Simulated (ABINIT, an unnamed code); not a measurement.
Computed results, one entry a study.

## SnTe2 (Fm-3m): zone-centre phonons

It takes space group Fm-3m (No. 225, cubic). The conventional cell has a = 7.245 Å, b = 7.245 Å, c = 7.245 Å, α = 90.00°, β = 90.00°, γ = 90.00°. Sn has 8 Te at 3.14 Å nearest. Nearest to Te lie 4 Sn at 3.14 Å. Farther neighbours and most contacts between anions are not listed.

- method: DFT LDA, scalar-relativistic, plane waves, HGH norm-conserving pseudopotentials
- program: ABINIT 10.8.3
- settings of one run: cutoff 26 Ha, 6×6×6 k-mesh, ecutsm 3 Ha, nonlocal form spherical harmonics, methfessel-paxton occupations, smearing width 0.01 Ha, q point (0, 0, 0), tolvrs 1.00e-10
- notes: The structure was built from a prototype and need not be the compound’s stable phase. The program’s warnings: Pseudopotential file pspxc: 1, not equal TO input ixc: 7 
. Spin-orbit coupling is left out, which can matter for the heavy elements here. The HGH files keep few electrons and have no core correction, which is cheap but rough for Sn. In a metal the frequencies hang on the k mesh and the smearing, most of all near Kohn anomalies.
- space group after relaxation: Fm-3m
- volume per atom: 31.7 Å³
- highest optical zone-centre mode (no LO-TO term): 82.5 cm⁻¹
- lowest optical zone-centre mode: 79.6 cm⁻¹
- imaginary optical modes at the zone centre (no q mesh in this session): none

At the LDA level the optical modes of SnTe2 (Fm-3m) at the zone centre run from 80 to 83 cm⁻¹. These are harmonic frequencies at zero temperature: anharmonic shifts and linewidths and thermal expansion are left out.

Wall times in the study that this comes from, which may hold more runs than are used here (LDA, SnTe2, 3 atoms), on shared hosts:

| program | run | k-mesh | cutoff | hardware | runs | wall time |
| --- | --- | --- | --- | --- | --- | --- |
| unnamed code | SCF | 4×4×4 | 1120 eV | 4 threads of Intel Xeon at 2.70GHz | 1 | 1.6 s |
| unnamed code | cell relaxation | 8×8×8 | 1120 eV | 4 threads of Intel Xeon at 2.70GHz | 1 | 9.5 s |

Each time is that of one step. Some steps read the files of earlier runs, which need not all be listed here.

[Hosts, paths, dates, database ids (printed as entryN), source tags and the programs' standing remarks are cut or masked in the printed files.]
